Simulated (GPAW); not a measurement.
# Core-hole calculation of the Ag L₃ edge in ZnAg (Pm-3m)

What does one-electron theory with a core hole give for the Ag L₃ edge of ZnAg (Pm-3m)?

Method: X-ray absorption from dipole matrix elements to empty bands, plane-wave PAW LDA, in GPAW 26.7.0.

## Step 1: Set-up

It takes space group Pm-3m (No. 221, cubic). The conventional cell has a = 3.156 Å, b = 3.156 Å, c = 3.156 Å, α = 90.00°, β = 90.00°, γ = 90.00°. Nearest to Ag lie 8 Zn at 2.73 Å. Zn has 8 Ag at 2.73 Å nearest. Farther neighbours are not listed.

Coordinates:

```cif
data_structure
_symmetry_space_group_name_H-M 'P 1'
_symmetry_Int_Tables_number 1
_cell_length_a 3.1560
_cell_length_b 3.1560
_cell_length_c 3.1560
_cell_angle_alpha 90.000
_cell_angle_beta 90.000
_cell_angle_gamma 90.000
_cell_volume 31.43
loop_
_atom_site_label
_atom_site_type_symbol
_atom_site_fract_x
_atom_site_fract_y
_atom_site_fract_z
_atom_site_occupancy
Ag1 Ag 0.00000 0.00000 0.00000 1
Zn2 Zn 0.50000 0.50000 0.50000 1
```

## Step 2: The field without a hole

The ground state comes first: it tells whether the system has a gap, which decides how the excited electron is treated.

scf.py

```python
import numpy as np
from ase import Atoms
from ase.parallel import parprint, paropen
from gpaw import GPAW, PW, FermiDirac, Mixer, MixerDif, setup_paths
from gpaw.test import gen
setup_paths.insert(0, '.')
gen('Ag', name='nch2p', xcname='LDA', corehole=(2, 1, 0), write_xml=True)
from gpaw.mpi import world
world.barrier()

atoms = Atoms('AgZn',
    cell=[[3.156, 0, 0],
     [0, 3.156, 0],
     [0, 0, 3.156]],
    scaled_positions=[[0, 0, 0],
     [0.5, 0.5, 0.5]],
    pbc=True)
atoms.calc = calc = GPAW(legacy_gpaw=True, mode=PW(430), xc='LDA', setups={0: 'nch2p'},
    kpts={'size': (8, 8, 8), 'gamma': True}, occupations=FermiDirac(0.05),
    charge=0, mixer=Mixer(0.1, 5, 50), maxiter=150,
    convergence={'density': 0.0001}, txt='scf.txt')
energy = atoms.get_potential_energy() + calc.get_reference_energy()
ef = calc.get_fermi_level()
out = dict(energy=energy, fermi=ef, forces=atoms.get_forces().tolist())
parprint(f'all-electron energy {energy:.4f} eV, Fermi level {ef:.4f} eV')
ev = np.array([[calc.get_eigenvalues(k, s) for k in range(len(calc.get_ibz_k_points()))] for s in range(calc.get_number_of_spins())])
out['homo'], out['lumo'], out['counts'] = ev[ev < ef].max(), ev[ev > ef].min(), sorted(set((ev < ef).sum((0, 2)).tolist()))
out['filled'] = (ev[:, 0] < ef).sum(1).tolist()
import json
with paropen('out.json', 'w') as f:
    json.dump(out, f)
```

Started as:

```console
OMP_NUM_THREADS=1 mpirun -n 4 gpaw python scf.py
```

Numbers of over 12 decimals in the logs are rounded to 6 here.

Log:

```text
Input parameters:
  convergence: {density: 0.0001}
  kpts: {gamma: True,
         size: (8, 8, 8)}
  maxiter: 150
  mixer: {backend: pulay,
          beta: 0.1,
          method: separate,
          nmaxold: 5,
          weight: 50}
  mode: {ecut: 430.0,
         name: pw}
  occupations: {fixmagmom: False,
                name: fermi-dirac,
                width: 0.05}
  setups: {0: nch2p}

Initialize ...

[... PAW data sets ...]

Reference energy: -193252.433957  # eV

Spin-paired calculation

[... convergence settings ...]
Symmetries present (total): 48
  [... symmetry matrices ...]

512 k-points: 8 x 8 x 8 Monkhorst-Pack grid + [1/16,1/16,1/16]
35 k-points in the irreducible part of the Brillouin zone
       k-points in crystal coordinates                weights
   0:     0.00000000    0.00000000    0.00000000          1/512
   1:     0.12500000    0.00000000    0.00000000          6/512
   2:     0.12500000    0.12500000    0.00000000         12/512
   3:     0.12500000    0.12500000    0.12500000          8/512
   4:     0.25000000    0.00000000    0.00000000          6/512
   5:     0.25000000    0.12500000    0.00000000         24/512
   6:     0.25000000    0.12500000    0.12500000         24/512
   7:     0.25000000    0.25000000    0.00000000         12/512
   8:     0.25000000    0.25000000    0.12500000         24/512
   9:     0.25000000    0.25000000    0.25000000          8/512
          ...
  34:     0.50000000    0.50000000    0.50000000          1/512

Wave functions: Plane wave expansion
  Cutoff energy: 430.000 eV
  Number of coefficients (min, max): 619, 651
  Pulay-stress correction: 0.000000 eV/Ang^3 (de/decut=0.000000)
  Using FFTW library
  Wavefunction extrapolation:
    Improved wavefunction reuse through dual PAW basis

Occupation numbers: Fermi-Dirac:
  width: 0.0500  # eV

Eigensolver
   Davidson(niter=2)

Densities:
  Coarse grid: 16*16*16 grid
  Fine grid: 32*32*32 grid
  Total Charge: 0.000000

Density mixing:
  Method: separate
  Backend: pulay
  Linear mixing parameter: 0.1
  old densities: 5
  Width of damping distribution: 1.1
  Damping of long wavelength oscillations: 50

[... Hamiltonian set-up ...]
Number of atoms: 2
Number of atomic orbitals: 21
Number of bands in calculation: 21
Number of valence electrons: 29
Bands to converge: occupied

... initialized

Initializing position-dependent things.

Density initialized from atomic densities
Creating initial wave functions:
  21 bands from LCAO basis set

Positions:
   0 Ag     0.000000    0.000000    0.000000    ( 0.0000,  0.0000,  0.0000)
   1 Zn     1.578000    1.578000    1.578000    ( 0.0000,  0.0000,  0.0000)

Unit cell:
           periodic     x           y           z      points  spacing
  1. axis:    yes    3.156000    0.000000    0.000000    16     0.1973
  2. axis:    yes    0.000000    3.156000    0.000000    16     0.1973
  3. axis:    yes    0.000000    0.000000    3.156000    16     0.1973

  Lengths:   3.156000   3.156000   3.156000
  Angles:   90.000000  90.000000  90.000000

Effective grid spacing dv^(1/3) = 0.1973

iter:   1    -6.383494
iter:   2    -6.228371   -1.51  -1.47
iter:   3    -5.988583   -1.79  -1.52
iter:   4    -6.013207   -3.09  -1.93
iter:   5    -5.969738   -2.24  -1.95
iter:   6    -5.966684   -4.01  -2.54
iter:   7    -5.957818c  -2.80  -2.92
iter:   8    -5.955257c  -3.70  -3.09
iter:   9    -5.957478c  -3.80  -3.52
iter:  10    -5.955131c  -3.82  -3.37
iter:  11    -5.955135c  -5.44  -4.52c
iter:  12    -5.955135c  -6.90  -4.49c
iter:  13    -5.955138c  -7.07  -4.71c
iter:  14    -5.955135c  -6.46  -4.53c
iter:  15    -5.955135c  -8.43c -5.51c

Converged after 15 iterations.

Dipole moment: (-0.000000, 0.000000, 0.000000) |e|*Ang

Energy contributions relative to reference atoms: (reference = -193252.433957)

Kinetic:         -6.646542
Potential:       +6.573685
External:        +0.000000
XC:              -6.051368
Entropy (-ST):   -0.002303
Local:           +0.170242
SIC:             +0.000000
--------------------------
Free energy:     -5.956286
Extrapolated:    -5.955135

Showing only first 2 kpts
 Kpt  Band  Eigenvalues  Occupancy
  0    12      3.34242    2.00000
  0    13      3.34242    2.00000
  0    14     12.85535    0.00000
  0    15     12.85535    0.00000

  1    12      3.20835    2.00000
  1    13      3.32289    2.00000
  1    14     11.09780    0.00000
  1    15     13.28803    0.00000

Fermi level: 7.39822

No gap
No difference between direct/indirect transitions

Forces in eV/Ang:
  0 Ag   -0.00000    0.00000    0.00000
  1 Zn   -0.00000    0.00000    0.00000
Scalar-relativistic atomic LDA calculation for Ag (Silver, Z=47)
Core hole in 2p state (2p occupation: 6.0)
750 radial gridpoints.
|------------------------------------------------|
|------------------------------------------------|
[... the atom generator's iteration count ...]

Energy contributions:
-------------------------
Kinetic:    +5510.000836
XC:          -144.101411
Potential: -10674.873107
-------------------------
Total:      -5308.973682

state      eigenvalue         ekin         rmax
-----------------------------------------------
1s^2.0 :  -928.776947  1179.357643        0.020
2s^2.0 :  -136.824728   242.894140        0.114
2p^6.0 :  -122.903624   232.029195        0.091
3s^2.0 :   -25.066491    67.390895        0.333
3p^6.0 :   -20.478896    62.614659        0.326
3d^10.0:   -13.189680    56.492786        0.273
4s^2.0 :    -3.490816    17.123243        0.822
4p^6.0 :    -2.156374    14.169811        0.875
4d^10.0:    -0.281652     7.720670        1.037
5s^1.0 :    -0.173029     1.452445        2.486
5p^0.0 :    -0.031010     0.511555        3.670
-----------------------------------------------
(units: Bohr and Hartree)

Generating PAW setup
Kinetic energy of the core from tauc = 5480.834994470543
Cutoffs:
rc(s)=2.430
rc(p)=2.510
rc(d)=2.230
rc(vbar)=2.460
rc(comp)=2.370
rc(nct)=2.510

Kinetic energy of the core states: 5346.322821
Charge: 0.0
Core electrons: 30.0
Valence electrons: 17.0
Pseudo-core charge: 0.069447
Shape function alpha=1.780
Pseudo-electron charge 6.189384
state    eigenvalue         norm
--------------------------------
5s(1) :    -0.173029     1.052842
*s    :     0.826971
4p(6) :    -2.156374     0.098157
5p(0) :    -0.031010     1.000632
4d(10):    -0.281652     0.447815
*d    :     0.718348
--------------------------------

Diagonalizing with gridspacing h=0.050

state   all-electron     PAW
-------------------------------
5s:      -0.173029    -0.173164
4p:      -2.156374    -2.156890
4d:      -0.281652    -0.282465
*f:                    0.070818
-------------------------------
all-electron energy -193258.3891 eV, Fermi level 7.3982 eV
```

It took 5.3 s on 4 MPI ranks of Arm Neoverse V2, shared host; peak memory 0.16 GiB; 21 s of CPU time.

The mesh shows no gap, so the system is treated as a metal and the core electron is put at the Fermi level (neutral cell).

## Step 3: Spectrum without a core hole, Ag atom 1

This cheap baseline ignores the attraction of the hole: it shows the absorber's empty states as they are in the ground state. The data set with a hole of occupation 0 only carries the core orbital.

The absorber has 8 Zn at 2.73 Å and 6 Ag at 3.16 Å (cube and octahedron, as in bcc, site symmetry m-3m).

xas.py

```python
import numpy as np
from ase import Atoms
from ase.parallel import parprint, paropen
from gpaw import GPAW, PW, FermiDirac, Mixer, MixerDif, setup_paths
from gpaw.test import gen
setup_paths.insert(0, '.')
gen('Ag', name='nch2p', xcname='LDA', corehole=(2, 1, 0), write_xml=True)
from gpaw.mpi import world
world.barrier()

atoms = Atoms('AgZn',
    cell=[[3.156, 0, 0],
     [0, 3.156, 0],
     [0, 0, 3.156]],
    scaled_positions=[[0, 0, 0],
     [0.5, 0.5, 0.5]],
    pbc=True)
atoms.calc = calc = GPAW(legacy_gpaw=True, mode=PW(430), xc='LDA', setups={0: 'nch2p'},
    kpts={'size': (11, 11, 11), 'gamma': True}, occupations=FermiDirac(0.1),
    charge=0, mixer=Mixer(0.1, 5, 50), maxiter=150,
    convergence={'density': 0.0001}, txt='scf.txt')
energy = atoms.get_potential_energy() + calc.get_reference_energy()
ef = calc.get_fermi_level()
out = dict(energy=energy, fermi=ef, forces=atoms.get_forces().tolist())
parprint(f'all-electron energy {energy:.4f} eV, Fermi level {ef:.4f} eV')
ev = np.array([[calc.get_eigenvalues(k, s) for k in range(len(calc.get_ibz_k_points()))] for s in range(calc.get_number_of_spins())])
out['homo'], out['lumo'], out['counts'] = ev[ev < ef].max(), ev[ev > ef].min(), sorted(set((ev < ef).sum((0, 2)).tolist()))
out['filled'] = (ev[:, 0] < ef).sum(1).tolist()

from ase.units import Ha
from gpaw.xas import dipole_matrix_elements
nb = int(calc.get_number_of_electrons() / 2) + 22
top = nb
nscf = calc.fixed_density(kpts={'size': (6, 6, 6), 'gamma': True},
    convergence={'eigenstates': 1.0}, txt='nscf.txt')
nscf.diagonalize_full_hamiltonian(nbands=nb)
cell = atoms.cell.array
ops = [cell.T @ U.T @ np.linalg.inv(cell.T) for U in nscf.wfs.kd.symmetry.op_scc]
E = np.arange(-25, 34, 0.1)
fwhm = np.interp(E, [4, 25], [2.4, 3.5])
Y, X, zero, highest = 0, 0, 1e9, 1e9
for spin in range(nscf.get_number_of_spins()):
    wfs = nscf.wfs
    A = dipole_matrix_elements(wfs.setups[0])
    eps = np.zeros((wfs.kd.nibzkpts, nb))
    d = np.zeros((3, A.shape[1], wfs.kd.nibzkpts, nb), complex)
    for kpt in wfs.kpt_u:
        if kpt.s == spin and 0 in kpt.P_ani:
            eps[kpt.k] = kpt.eps_n * Ha
            d[:, :, kpt.k] = (kpt.weight * wfs.nspins / 2) ** 0.5 * np.inner(A, kpt.P_ani[0])
    world.sum(eps)
    world.sum(d)
    T = np.einsum('amkn,bmkn->abkn', d, d.conj()).real
    T = sum(np.einsum('ai,ijkn,bj->abkn', R, T, R) for R in ops) / len(ops)
    empty = eps > ef
    zero, highest = min(zero, eps[empty].min()), min(highest, eps[:, top - 1].min())
    lines = [(eps, T, empty)] if spin == 0 else lines + [(eps, T, empty)]
for eps, T, empty in lines:
    f = np.einsum('aakn->akn', T).reshape(3, -1)
    x = eps.ravel() - zero
    w = np.interp(x, E, fwhm) / 2.35482
    g = np.exp(-0.5 * ((E[:, None] - x) / w) ** 2) / (w * (2 * np.pi) ** 0.5)
    Y = Y + (f * empty.ravel()) @ g.T
    X = X + (f * ~empty.ravel()) @ g.T
out.update(E=E.round(2).tolist(), xas=Y.tolist(), xes=X.tolist(), zero=zero, valid=highest - zero, nk=len(eps), nb=nb)
for i in range(0, len(E), 10):
    parprint(f'{E[i]:7.2f}', *(f'{v:10.3e}' for v in Y[:, i]))
import json
with paropen('out.json', 'w') as f:
    json.dump(out, f)
```

Started as:

```console
OMP_NUM_THREADS=1 mpirun -n 4 gpaw python xas.py
```

Log:

```text
Input parameters:
  convergence: {density: 0.0001}
  kpts: {gamma: True,
         size: (11, 11, 11)}
  maxiter: 150
  mixer: {backend: pulay,
          beta: 0.1,
          method: separate,
          nmaxold: 5,
          weight: 50}
  mode: {ecut: 430.0,
         name: pw}
  occupations: {fixmagmom: False,
                name: fermi-dirac,
                width: 0.1}
  setups: {0: nch2p}

Initialize ...

[...]
*d    :     0.718348
--------------------------------

Diagonalizing with gridspacing h=0.050

state   all-electron     PAW
-------------------------------
5s:      -0.173029    -0.173164
4p:      -2.156374    -2.156890
4d:      -0.281652    -0.282465
*f:                    0.070818
-------------------------------
all-electron energy -193258.3772 eV, Fermi level 7.5652 eV
[...]
32.00  3.878e-06  3.878e-06  3.878e-06
  33.00  3.725e-06  3.725e-06  3.725e-06
[key lines of the parts left out:]
Converged after 13 iterations.
Dipole moment: (0.000000, -0.000000, -0.000000) |e|*Ang
Free energy:     -5.951095
Fermi level: 7.56516
```

The job ended after 9 s (4 MPI ranks; peak memory 0.22 GiB; 35 s of CPU time).

The Ag L₃ spectrum, Ag atom 1, no core hole (energy from the lowest empty level; intensity scaled to a mean of 1 over the first 20 eV):

```tsv
E (eV)	intensity
-2.0	0.04
-1.0	0.23
0.0	0.59
1.0	0.95
2.0	1.20
3.0	1.27
4.0	1.19
5.0	1.18
6.0	1.17
7.0	1.09
8.0	0.95
9.0	0.87
10.0	0.94
11.0	0.98
12.0	0.82
13.0	0.74
14.0	0.89
15.0	0.95
16.0	0.81
17.0	0.79
18.0	1.01
19.0	1.23
20.0	1.30
21.0	1.26
22.0	1.22
23.0	1.16
24.0	1.10
25.0	1.08
26.0	1.07
27.0	1.06
28.0	1.05
29.0	1.07
30.0	1.09
31.0	1.06
32.0	1.01
```

Main maxima below 30 eV (height): 2.8 eV (1.27), 10.8 eV (0.99), 14.8 eV (0.96), 20.0 eV (1.30) and 29.8 eV (1.09). At an L edge the dipole rule selects empty d and s states; the absorber's d shell is nominally full, so the onset shows only d character mixed into the empty bands.

The same matrix elements for filled bands give the Ag L₃ emission of Ag atom 1 (ground-state approximation; energy from the lowest empty level, largest value 1):

```tsv
E (eV)	emission
-24.00	0.00
-23.25	0.00
-22.50	0.00
-21.75	0.00
-21.00	0.00
-20.25	0.00
-19.50	0.00
-18.75	0.00
-18.00	0.00
-17.25	0.00
-16.50	0.00
-15.75	0.00
-15.00	0.00
-14.25	0.00
-13.50	0.00
-12.75	0.00
-12.00	0.00
-11.25	0.00
-10.50	0.00
-9.75	0.01
-9.00	0.03
-8.25	0.08
-7.50	0.17
-6.75	0.37
-6.00	0.70
-5.25	0.97
-4.50	0.92
-3.75	0.60
-3.00	0.28
-2.25	0.12
-1.50	0.07
-0.75	0.04
0.00	0.03
0.75	0.01
1.50	0.00
2.25	0.00
3.00	0.00
```

Emission maxima: -5.0 eV (1.00).

## Step 4: Supercell without a hole, the energy reference

The photon energy needs a difference of total energies, so the cell and mesh of the coming hole run are first run without a hole.

scf.py: that of step 2 with these lines changed.

```diff
@@ -10,11 +10,27 @@
 
-atoms = Atoms('AgZn',
-    cell=[[3.156, 0, 0],
-     [0, 3.156, 0],
-     [0, 0, 3.156]],
+atoms = Atoms('Ag9Zn9',
+    cell=[[3.156, 0, 6.312],
+     [-6.312, -3.156, 0],
+     [0, -6.312, -3.156]],
     scaled_positions=[[0, 0, 0],
-     [0.5, 0.5, 0.5]],
+     [0.22222222, 0.11111111, 0.44444444],
+     [0.11111111, 0.55555556, 0.22222222],
+     [0.44444444, 0.22222222, 0.88888889],
+     [0.66666667, 0.33333333, 0.33333333],
+     [0.33333333, 0.66666667, 0.66666667],
+     [0.55555556, 0.77777778, 0.11111111],
+     [0.88888889, 0.44444444, 0.77777778],
+     [0.77777778, 0.88888889, 0.55555556],
+     [0.16666667, 0.83333333, 0.83333333],
+     [0.38888889, 0.94444444, 0.27777778],
+     [0.27777778, 0.38888889, 0.05555556],
+     [0.61111111, 0.05555556, 0.72222222],
+     [0.83333333, 0.16666667, 0.16666667],
+     [0.5, 0.5, 0.5],
+     [0.72222222, 0.61111111, 0.94444444],
+     [0.05555556, 0.27777778, 0.61111111],
+     [0.94444444, 0.72222222, 0.38888889]],
     pbc=True)
 atoms.calc = calc = GPAW(legacy_gpaw=True, mode=PW(430), xc='LDA', setups={0: 'nch2p'},
-    kpts={'size': (8, 8, 8), 'gamma': True}, occupations=FermiDirac(0.05),
+    kpts={'size': (3, 3, 3), 'gamma': True}, occupations=FermiDirac(0.1),
     charge=0, mixer=Mixer(0.1, 5, 50), maxiter=150,
```

Started as:

```console
OMP_NUM_THREADS=1 mpirun -n 4 gpaw python scf.py
```

Log:

```text
Input parameters:
  convergence: {density: 0.0001}
  kpts: {gamma: True,
         size: (3, 3, 3)}
  maxiter: 150
  mixer: {backend: pulay,
          beta: 0.1,
          method: separate,
          nmaxold: 5,
          weight: 50}
  mode: {ecut: 430.0,
         name: pw}
  occupations: {fixmagmom: False,
                name: fermi-dirac,
                width: 0.1}
  setups: {0: nch2p}

Initialize ...

[...]
*s    :     0.826971
4p(6) :    -2.156374     0.098157
5p(0) :    -0.031010     1.000632
4d(10):    -0.281652     0.447815
*d    :     0.718348
--------------------------------

Diagonalizing with gridspacing h=0.050

state   all-electron     PAW
-------------------------------
5s:      -0.173029    -0.173164
4p:      -2.156374    -2.156890
4d:      -0.281652    -0.282465
*f:                    0.070818
-------------------------------
all-electron energy -1739325.1489 eV, Fermi level 7.6423 eV
[key lines of the parts left out:]
Converged after 16 iterations.
Dipole moment: (0.000000, 0.000000, 0.000000) |e|*Ang
Free energy:    -53.353414
Fermi level: 7.64231
```

It took 64 s on 4 MPI ranks; peak memory 0.3 GiB; 4.3 min of CPU time.

Reference energy: -1739325.149 eV with the cores included.

(Continued in part 2 of 2.)

[Banner, clock and machine lines of the logs are left out without a mark of their own.]

[Logs are printed without paths, hosts, clocks, repeated set-up lines and the standing remarks that a program may print on its own settings, such as how far it seeks lower states.]

[Hosts, paths, dates, database ids (printed as entryN), source tags and the programs' standing remarks are cut or masked in the printed files.]

[Lists of maxima count a maximum above −3 eV only where it reaches 4 % of the highest in the window and stands out from its surroundings by 2 % of it (1.5 % where it reaches 55 %); shoulders and weaker maxima are passed over, and of the rest the first, up to two pre-edge ones and the few strongest are named.]
